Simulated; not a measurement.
The compound is ZrS2 (1T sheet).

The cell holds 3 atoms: 1 Zr and 2 S. Cell: a = 3.635 Å, b = 3.635 Å, c = 29.617 Å, α = 90.0°, β = 90.0°, γ = 120.0°. Vacuum lies along c.

```
Zr S
1.0
     0.00000    2.57011    2.57011
     2.57011   -2.57011    0.00000
    17.09949   17.09949  -17.09949
Zr S
1 2
Direct
  0.00000 0.00000 0.31922
  0.33333 0.66667 0.36808
  0.66667 0.33333 0.27035
```

The structure was relaxed with PBEsol. The structure was generated from a model, not taken from a measurement. The runs that relaxed it are not among those shown. The program's search for lower electronic states was switched off, so nothing shows that the state found is the lowest. PAW set soft_2, made with PBE.

A constrained-RPA run (non-magnetic PBEsol; Zr t2g, bands c1 to c3, 6×6×1 mesh, medium accuracy) builds 3 functions on bands 2.7 eV wide, with 0.0 electrons in the window. The bare on-site interaction is 9.1 eV and the bare J 0.31 eV.

Question: Estimate U, U′ and J.

On the Zr t2g shell, U = 2.33 eV (26 % of the bare value), U′ = 1.87 eV, J = 0.22 eV.

The parent state is non-magnetic and the interaction static (zero frequency); U depends on the window and the orbitals, so it belongs to this model alone.

Cost of the run (SCF and constrained RPA, PBEsol, ZrS2, 3 atoms, k-mesh 6×6×1, cutoff 420 eV, screening k-mesh 6×6×1): 79 s of wall time on 4 threads of Arm Neoverse V2, shared host.

[Paths, hosts, dates, memory and timing lines, banners, echoed tables and standing remarks are left out of the program output.]

[Logs are printed without paths, hosts, clocks, repeated set-up lines and the standing remarks that a program may print on its own settings, such as how far it seeks lower states.]

[Runs of the session that timed out or met a known fault of the program may be left out.]

[Hosts, paths, dates, database ids (printed as entryN), source tags and the programs' standing remarks are cut or masked in the printed files.]
